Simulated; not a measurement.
A hypothetical structure for MoBrN. The structure is trigonal, space group R-3m (No. 166). The conventional cell has a = 3.508 Å, b = 3.508 Å, c = 31.937 Å, α = 90.00°, β = 90.00°, γ = 120.00°. Mo has 4 N at 2.05 Å and 3 Br at 2.80 Å nearest. Nearest to Br lie 3 Mo at 2.80 Å. Nearest to N lie 4 Mo at 2.05 Å. Farther neighbours and most contacts between anions are not listed. The calculation used DFT, PBE, plane-wave PAW, files of the set soft_1, scalar-relativistic, no spin, cell and ions relaxed at zero pressure; PAW set soft_1 (and 1 further level or step), with cutoff 420 eV, 8×8×8 k-mesh, Fermi-Dirac occupations, smearing width 0.05 eV, PAW set soft 1 in one of its runs. The space group, relaxed is R-3m, the conventional cell is a = 3.508, b = 3.508, c = 31.937 Å; α = 90.0°, β = 90.0°, γ = 120.0° and the volume per atom is 18.91 Å³ (guess 20.98). It took 2 runs, 49 s in all on 4 threads of Arm Neoverse V2, shared host (the runs of this entry). MoBrN relaxes to R-3m with a = 3.508, b = 3.508 and c = 31.937 Å. The guessed volume was 11 % too large. This run has no spin polarisation, although Mo can carry a moment. Bands cross the Fermi level, so it is a metal or semimetal at this level. Semilocal functionals can close a small real gap, so this isn't settled for compounds with anions. The runs have no spin, and magnetism wasn't tested.

```
Mo Br N
1.0
     1.75398    1.01266   10.64572
    -1.75398    1.01266   10.64572
     0.00000   -2.02532   10.64572
Mo Br N
2 2 2
Direct
  0.12937 0.12937 0.12937
  0.87063 0.87063 0.87063
  0.40208 0.40208 0.40208
  0.59792 0.59792 0.59792
  0.19352 0.19352 0.19352
  0.80648 0.80648 0.80648
```

[Logs are printed without paths, hosts, clocks, repeated set-up lines and the standing remarks that a program may print on its own settings, such as how far it seeks lower states.]

[Hosts, paths, dates, database ids (printed as entryN), source tags and the programs' standing remarks are cut or masked in the printed files.]
